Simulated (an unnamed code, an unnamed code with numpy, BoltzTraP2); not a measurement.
# LiTlBr2 (invented, CuAu-ordered zincblende type): polar coupling, polarons and model mobilities

Aim: how strongly do carriers in LiTlBr2 (invented, CuAu-ordered zincblende type) couple to the lattice, and what mobility can be expected? The cell was relaxed beforehand at this level; its volume lies 8.9 % under that of the starting entry.

Main program and level: unnamed code; DFT PBEsol, scalar-relativistic, plane waves, PAW.

## 1. Set-up

It takes space group P-4m2 (No. 115, tetragonal). The conventional cell has a = 4.402 Å, b = 4.402 Å, c = 7.089 Å, α = 90.00°, β = 90.00°, γ = 90.00°. Nearest to Li lie 4 Br at 2.56 Å. Nearest to Tl lie 4 Br at 3.14 Å. Nearest to Br lie 2 Li at 2.56 Å and 2 Tl at 3.14 Å. Farther neighbours and most contacts between anions are not listed.

As a file:

```cif
data_structure
_symmetry_space_group_name_H-M 'P 1'
_symmetry_Int_Tables_number 1
_cell_length_a 4.4024
_cell_length_b 4.4024
_cell_length_c 7.0893
_cell_angle_alpha 90.000
_cell_angle_beta 90.000
_cell_angle_gamma 90.000
_cell_volume 137.40
loop_
_atom_site_label
_atom_site_type_symbol
_atom_site_fract_x
_atom_site_fract_y
_atom_site_fract_z
_atom_site_occupancy
Li1 Li 0.00000 0.00000 0.00000 1
Tl2 Tl 0.50000 0.50000 0.50000 1
Br3 Br 0.00000 0.50000 0.18454 1
Br4 Br 0.50000 0.00000 0.81546 1
```

## 2. Tighter thresholds

The runs that follow take small differences, which need a base closer to rest than an ordinary relaxation gives.

input.yaml

```yaml
crystal:
  lattice:
    - [4.4023689063, 0.0, 0.0]
    - [0.0, 4.4023689063, 0.0]
    - [0.0, 0.0, 7.0892856198]
  atoms:
    - { symbol: Li, position: [0.0, 0.0, 0.0] }
    - { symbol: Tl, position: [0.5, 0.5, 0.5] }
    - { symbol: Br, position: [0.0, 0.5, 0.184538592] }
    - { symbol: Br, position: [0.5, 0.0, 0.815461408] }
kpoints:
  mp_grid: { grid: [6, 6, 4] }
hamiltonian:
  xc: pbesol
scf:
  occupations: { method: fixed }
output:
  forces: true
  stress: true
  eigenvalues: true
relax:
  adjacent_minimum: "off"
  f_tol: 0.001
  max_steps: 60
  cell: { stress_tol: 0.01 }
```

The run is started by

```sh
$ dft run input.yaml --threads 2 --pin off --max-ram 5120MiB --backend cpu --events-out ev --progress --plain --runs-dir out
```

Numbers of over 12 decimals in the logs are rounded to 6 here.

The log of the run:

```text
Engine: dft, x86_64-unknown-linux-gnu
Pseudopotentials: kind: paw
Pseudopotential: Li, paw, valence charge 3, recommended cutoff 420 eV (normal), Li.paw
Pseudopotential: Tl, paw, valence charge 13, recommended cutoff 420 eV (normal), Tl.paw
Pseudopotential: Br, paw, valence charge 7, recommended cutoff 420 eV (normal), Br.paw
Functional definition: PBEsol
  exchange = pbesol_x
[...]
F+E_penalty+E_count = -16975.88807282 eV   max|allowed force component| = 1.202e-4 eV/Å   (the final SCF, on the basis selected at the relaxed cell)
  cell:  # Å, volume = 137.5103 Å³
    - [4.403660, 0, 0]
    - [0, 4.403660, 0]
    - [1.2551117585479216e-19, 0, 7.091001]
  atoms:
    - { symbol: Li, position: [0, 0, 0] }
    - { symbol: Tl, position: [0.500000, 0.500000, 0.500000] }
    - { symbol: Br, position: [0, 0.500000, 0.184459] }
    - { symbol: Br, position: [0.500000, 0, 0.815541] }
[key lines of the parts left out:]
SCF converged after 5 iterations
Free energy (F): -16975.888073 eV
Fermi energy:    1.767939 eV
P = ⅓ Tr σ = 0.0067 GPa (0.067 kbar)
```

The job ended after 11 s (2 threads of Intel Xeon Platinum 8259CL at 2.50GHz (Skylake/Cascade Lake), shared host; peak memory 0.46 GiB; 22 s of CPU time).

Little changed from the start: no atom moved by 0.005 Å and no cell edge by 0.1 %.

Numbers from this step:

```yaml
free_energy: -16975.8881 eV
pressure: 0.006709 GPa
energy_per_atom: -4243.9720 eV
volume_per_atom: 34.38 Å³
vbm_k: -0.5, -0.5, -0.5
cbm_k: -0.5, -0.5, 0
gap_on_the_ground_state_mesh: 2.867 eV
direct_gap_on_the_ground_state_mesh: 3.088 eV
```

## 3. Curvature at the band edges

Central differences along 13 directions give the curvature at each extremum. Two step lengths are used, which the caption names.

input.yaml

```yaml
crystal:
  lattice:
    - [4.4036600177, 0.0, 0.0]
    - [0.0, 4.4036600177, 0.0]
    - [0.0, 0.0, 7.091000966]
  atoms:
    - { symbol: Li, position: [0.0, 0.0, 0.0] }
    - { symbol: Tl, position: [0.5, 0.5, 0.5] }
    - { symbol: Br, position: [0.0, 0.5, 0.1844585822] }
    - { symbol: Br, position: [0.5, 0.0, 0.8155414178] }
kpoints:
  mp_grid: { grid: [6, 6, 4] }
hamiltonian:
  xc: pbesol
scf:
  occupations: { method: gaussian, width: 0.01 }
  n_extra_bands: 10
output:
  eigenvalues: true
  eigenstates:
    kpoints:
      - [-0.5, -0.5, 0.0]
      - [-0.494393086, -0.5, 0.0]
      - [-0.5, -0.494393086, 0.0]
      - [-0.5, -0.5, 0.009028543]
      - [-0.496035313, -0.496035313, 0.0]
      - [-0.496035313, -0.503964687, 0.0]
      - [-0.496035313, -0.5, 0.006384144]
      - [-0.496035313, -0.5, -0.006384144]
      [... 257 more points cut here ...]
checkpoint:
  read: start.run
  write: ck
  compress: false
  write_wavefunctions: false
  write_every: 100000
```

The log of the run:

```text
Warning: checkpoint.read: basis.xc_grid differs: saved 2, current 1 (points along each axis for each point of the dense box; where the key is left out runs that use forces, runs that use the stress, dielectric runs by a finite field, finite-displacement phonons, runs of phonons.displacement_patterns under a GGA or a meta-GGA, phonons by method: dfpt, dielectric runs by the response, runs on support functions, runs on [...]
[...]
--- Band table (eV; the first three rows and the last of 30) ---
  k-point 0: bands = [... 11 lower, 0.1928, 0.7196, 0.7590, 0.7590, 5.7075, 6.9412, 6.9412, 6.9942, ... 6 higher]
  k-point 1: bands = [... 11 lower, -0.0302, 0.6853, 0.6853, 1.2772, 5.3624, 6.8877, 7.0474, 7.0474, ... 6 higher]
  k-point 2: bands = [... 11 lower, 0.0363, 0.5989, 0.5989, 1.6881, 4.9597, 6.8978, 7.1618, 7.1618, ... 6 higher]
  k-point 29: bands = [... 11 lower, -0.2531, -0.2531, -0.1989, 1.7680, 5.3136, 5.3136, 7.4035, 7.8776, ... 6 higher]
[key lines of the parts left out:]
SCF converged after 3 iterations
Free energy (F): -16975.888136 eV
Fermi energy:    3.201459 eV
```

It took 25 s on 2 threads; peak memory 0.73 GiB; 50 s of CPU time.

This step gave:

| Property | Result |
| --- | --- |
| gap | 2.867 eV |
| least direct gap at the extrema | 3.088 eV |

Principal masses from central differences at 0.008 and 0.03 1/Å; none where several bands meet, where no mass tensor could be fitted or where the gap at the point is too small for a parabola. Band extrema:

| band | point | k1 | k2 | k3 | valleys in the zone | degeneracy | E - E_VBM (eV) | direct gap there (eV) | m1 (m_e) | m2 (m_e) | m3 (m_e) | DOS mass of one valley (m_e) | conductivity mass (m_e) | non-parabolicity (1/eV) |
| --- | --- | --- | --- | --- | --- | --- | --- | --- | --- | --- | --- | --- | --- | --- |
| conduction | M | -0.5 | -0.5 | 0 | 1 | 2 | 2.867 | 3.647 | - | - | - | - | - | - |
| conduction | R | 0 | -0.5 | -0.5 | 2 | 1 | 2.883 | 3.894 | 0.569 | 1.27 | 1.56 | 1.04 | 0.943 | - |
| conduction | Z | 0 | 0 | -0.5 | 1 | 1 | 3.192 | 3.272 | 0.354 | 0.382 | 0.382 | 0.373 | 0.373 | - |
| valence | A | -0.5 | -0.5 | -0.5 | 1 | 1 | 0 | 3.546 | 0.482 | 1.42 | 1.42 | 0.991 | 0.861 | - |
| valence | X | 0 | -0.5 | 0 | 2 | 1 | -0.0154 | 3.088 | 0.424 | 1.98 | 2.04 | 1.2 | 0.895 | - |

The refined gap is 2.867 eV, within a few meV of the value on the ground-state mesh. Spin–orbit coupling is left out, and with these heavy atoms it can move the edges and change the masses.

## 4. Deformation potentials

Levels of different cells share no zero. Differences between bands need none; single edges are taken against the potential at the nuclei and a deep semicore band.

This step: DFT PBEsol, scalar-relativistic, plane waves, PAW (unnamed code with numpy post-processing).

This step gave:

```yaml
modulus_for_uniform_scaling_voigt: 16.1 GPa
conduction_volume_potential: 3.37 eV, from the deepest semicore band
valence_volume_potential: 0.803 eV, from the deepest semicore band
longitudinal_constants: 18.4, 18.4, 24.8 GPa, along x, y and z of the run's Cartesian frame, ions relaxed
effective_acoustic_potentials: 3.7, 2.05 eV, electrons and holes, as the scattering model takes them: the volume part, with a shear part where a uniaxial potential or b and d were obtained; below cubic symmetry the r.m.s. over the strain directions that were run, each counted once
bulk_modulus: 13.4 GPa
volume_deformation_potential_of_the_gap: 2.567 eV, dE_gap/dlnV
pressure_coefficient_of_the_gap: -91.6 meV/GPa
```

Central differences at +-0.005; hydro per unit volume strain; mean over a degenerate set; potential at the nuclei: smooth potential under a Gaussian of 0.2 Å, mean over atoms; neither reference gives absolute potentials. Deformation, by row:

| strain | band | point | kx (Å⁻¹) | ky (Å⁻¹) | kz (Å⁻¹) | dE/d(strain), from the electrostatic potential at the nuclei (eV) | the same from the deepest semicore band (eV) | lowest branch less the mean (eV) | highest branch less the mean (eV) |
| --- | --- | --- | --- | --- | --- | --- | --- | --- | --- |
| hydro | conduction | M | -0.713 | -0.713 | 0 | 1.177 | 3.37 | 0 | 0 |
| hydro | conduction | R | 0 | -0.713 | -0.443 | 0.669 | 2.861 | - | - |
| hydro | conduction | Z | 0 | 0 | -0.443 | -0.54 | 1.653 | - | - |
| hydro | valence | A | -0.713 | -0.713 | -0.443 | -1.39 | 0.803 | - | - |
| xx | conduction | M | -0.713 | -0.713 | 0 | 1.681 | 4.133 | -2.455 | 2.455 |
| xx | conduction | R | 0 | -0.713 | -0.443 | 1.659 | 4.112 | - | - |
| xx | conduction | R | -0.713 | 0 | -0.443 | 3.374 | 5.827 | - | - |
| xx | conduction | Z | 0 | 0 | -0.443 | -0.66 | 1.793 | - | - |
| xx | valence | A | -0.713 | -0.713 | -0.443 | -0.215 | 2.237 | - | - |
| zz | conduction | M | -0.713 | -0.713 | 0 | 0.298 | 2.083 | 0 | 0 |
| zz | conduction | R | 0 | -0.713 | -0.443 | -2.835 | -1.05 | - | - |
| zz | conduction | Z | 0 | 0 | -0.443 | -0.27 | 1.515 | - | - |
| zz | valence | A | -0.713 | -0.713 | -0.443 | -3.625 | -1.84 | - | - |

One per cent more volume, by uniform scaling, moves the gap of 2.87 eV by +26 meV.

## 5. Linear response at Γ

Polar scattering is set by the two dielectric constants and the longitudinal optical modes, which linear response at the zone centre gives.

This step: DFT PBEsol, scalar-relativistic, plane waves, PAW (unnamed code).

input.yaml, the sections that differ from step 3:

```yaml
scf:
  occupations: { method: fixed }
output:
  eigenvalues: true
phonons:
  method: dfpt
  dielectric: true
  rigid_motions: translations
# crystal, kpoints, hamiltonian: as in step 3
# checkpoint: removed
```

The log of the run:

```text
[...]
Crystal: 4 atoms, lattice volume = 137.510 Å³
Basis set: ecut = 420 eV, 2695 PW (Γ), exchange–correlation on 60×60×96 points (8 copies of the dense FFT grid, shifted against one another)
Bands: 19, of which v1, the nominal top of the filled ones, is band 15 counted from 1 (14 counted from 0)
Symmetry: 8 space group operations
k-points: 76 of 144 (irreducible under 1 space group operation, time reversal used)
[...]
optical modes at Γ + LO–TO along q̂ = [1.0000, 0.0000, 0.0000]:
      ω (cm⁻¹)  modes    IR ((D/Å)²/amu)
[...]
optical modes at Γ + LO–TO along q̂ = [0.0000, 1.0000, 0.0000]:
      ω (cm⁻¹)  modes    IR ((D/Å)²/amu)
[...]
optical modes at Γ + LO–TO along q̂ = [0.0000, 0.0000, 1.0000]:
      ω (cm⁻¹)  modes    IR ((D/Å)²/amu)
[...]
109.28      1             0.0000
        112.76      1             1.0542
        259.14      2             7.8966
        321.04      1             5.1049
[key lines of the parts left out:]
SCF converged after 9 iterations
Free energy (F): -16975.888073 eV
Fermi energy:    1.767940 eV
```

It took 99 s on 2 threads; peak memory 1.2 GiB.

Numbers from this step:

| Quantity | Value |
| --- | --- |
| point group | -42m |

ε∞:

```
3.24 0.00 0.00
0.00 3.24 0.00
0.00 0.00 3.74
```

ε₀ (ions relaxed, fixed cell):

```
5.56 0.00 0.00
0.00 5.56 0.00
0.00 0.00 8.30
```

Born charge (rows field, columns displacement) (e), principal values of the symmetric part by kind of site:

| atom | atoms with these values | low | middle | high | mean |
| --- | --- | --- | --- | --- | --- |
| Li1 | 1 | 1.05 | 1.05 | 1.12 | 1.07 |
| Tl2 | 1 | 1.19 | 1.19 | 2.07 | 1.48 |
| Br3 | 2 | -1.60 | -1.29 | -0.95 | -1.28 |

In full for Li1:

```
1.05 0.00 0.00
0.00 1.05 0.00
0.00 0.00 1.12
```

Transverse modes. Infrared lines, with heights relative to the strongest:

```
position (cm⁻¹)  label  IR intensity ((D/A)^2/amu), degenerate modes summed, relative
             33      E                                                            0.0
             80      E                                                             15
             84     B2                                                             22
            109     A1                                                            0.0
            259      E                                                            100
            288     B2                                                             56
```

No LO-TO term; unit eigenvectors of the mass-weighted matrix. Modes at Γ, with each element's share of the kinetic energy:

```csv
mode,frequency (cm⁻¹),symmetry,Li %,Tl %,Br %
1,0.0,-,2,55,43
2,0.0,-,2,55,43
3,0.0,-,2,55,43
4,33.0,E,5,20,75
5,33.0,E,5,20,75
6,80.4,E,0,25,75
7,80.4,E,0,25,75
8,84.3,B2,0,44,56
9,109.3,A1,0,0,100
10,259.1,E,93,0,7
11,259.1,E,93,0,7
12,288.3,B2,98,1,1
```

Displacements in mode 4 (33.0 cm⁻¹), the largest set to 1:
```
Li1 -0.09  0.93  0.00
Tl2  0.03 -0.33  0.00
Br3  0.02  1.00  0.00
Br4 -0.10 -0.23  0.00
```

Displacements in mode 12 (288.3 cm⁻¹), the largest set to 1:
```
Li1  0.00  0.00  1.00
Tl2  0.00  0.00 -0.02
Br3  0.00  0.00 -0.02
Br4  0.00  0.00 -0.02
```

The ions raise the dielectric constant from 3.41 to 6.47, as means over the axes. At Γ itself the modes leave out the LO-TO term; with it the longitudinal polar modes lie above their transverse partners.

## 6. Polaron and mobility models

The masses and dielectric data now enter closed formulas: Feynman's polaron for polar coupling.

This step: DFT PBEsol, scalar-relativistic, plane waves, PAW (unnamed code with numpy post-processing).

Isotropic Froehlich model, one effective LO mode; binding, v, w, mass and radius near 0 K, while the mobility takes v and w at 300 K. Polarons, by row:

| carrier | Froehlich alpha | alpha hw (meV) | Feynman binding energy (meV) | v | w | model mass v²/w² (band masses) | radius (Å) | Hellwarth mobility at 300 K (cm²/Vs) |
| --- | --- | --- | --- | --- | --- | --- | --- | --- |
| electron | 3.91 | 109 | 116 | 3.61 | 2.33 | 2.41 | 11 | 4.11 |
| hole | 3.06 | 84.9 | 89.3 | 3.39 | 2.49 | 1.86 | 16.3 | 7.7 |

Polar modes alone. Table of electron mobility, Hellwarth polaron by temperature:

```csv
temperature (K),"electron mobility, Hellwarth polaron (cm²/Vs)"
100,18.2
150,8.11
200,5.64
300,4.11
400,3.55
500,3.25
700,2.89
```

Polar modes alone. The hole mobility, Hellwarth polaron by temperature:

```csv
temperature (K),"hole mobility, Hellwarth polaron (cm²/Vs)"
100,35.6
150,15.8
200,10.9
300,7.7
400,6.48
500,5.81
700,5.04
```

Formulas: α = (e²/4πε₀ħ)(1/ε∞ − 1/ε₀)√(m/2ħω) with the density-of-states mass of one valley; Feynman's variational v and w at temperature (Ōsaka), with Hellwarth's mobility on the conductivity mass; acoustic rate ∝ D² kT g(E)/C; Brooks–Herring impurities; elastic rates added at each energy, and the polar term solved with its in-scattering on Rode's ladder of energies E ± ħω; hydrogenic level 13.6 eV · m/ε₀² on the conductivity mass.

The models took:

| Item | Value |
| --- | --- |
| masses from | DFT PBEsol, scalar-relativistic, plane waves, PAW  |
| coupling from | DFT PBEsol, scalar-relativistic, plane waves, PAW  |
| ε∞ | 3.408  |
| ε static | 6.47  |
| LO energy | 27.76 meV, effective (Hellwarth-Biaggio B) |
| longitudinal modulus | 20.6 GPa |
| potential reference | deepest semicore band  |
| electron DOS mass | 1.62 m_e, one valley and band |
| electron conductivity mass | 1.03 m_e |
| electron valleys or bands | 2  |
| hole DOS mass | 0.991 m_e, one valley and band |
| hole conductivity mass | 0.861 m_e |
| hole valleys or bands | 1  |

## 7. What came out

| Property | Result |
| --- | --- |
| electron polaron | α = 3.91, binding 116 meV, Hellwarth mobility (polar modes) 4.11 cm²/Vs at 300 K |
| hole polaron | α = 3.06, binding 89.3 meV, Hellwarth mobility (polar modes) 7.7 cm²/Vs at 300 K |

What this shows: Both carriers couple with intermediate strength, and form large polarons of raised mass. No relaxation-time mobility is given for the electron: its polar coupling is too strong for a scattering picture. No relaxation-time mobility is given for the hole: its polar coupling is too strong for a scattering picture. The continuum model cannot tell whether a carrier traps itself on a few atoms, as holes do in many halides and oxides. The pressure coefficient in the table follows from the strain along each axis, since pressure strains this cell unevenly. These are closed-form models on parabolic, isotropic bands, good for trends. They leave out intervalley, optical deformation and piezoelectric scattering, so where polar coupling is weak the mobilities can be several times too high, for holes up to ten times. The order of the valleys is fragile: by their volume potentials in PBEsol the R valley drops below the M valley at a volume change of about +3.2 %, while the starting entry lies at +9.7 %, beyond that point. Semilocal functionals usually give gaps that are too small, and light masses that are too light along with them. Spin–orbit coupling is left out, which can shift and split bands of the heavier elements. The structure was built on a prototype and is not known to exist; its stability against other structures was not tested. Below cubic symmetry pressure strains the axes unequally, so the pressure coefficient is built from the potentials along the axes and differs from −a/B.

[Launcher and loader lines and one remark on files are left out of these logs.]

[Logs are printed without paths, hosts, clocks, repeated set-up lines and the standing remarks that a program may print on its own settings, such as how far it seeks lower states.]

[Hosts, paths, dates, database ids (printed as entryN), source tags and the programs' standing remarks are cut or masked in the printed files.]
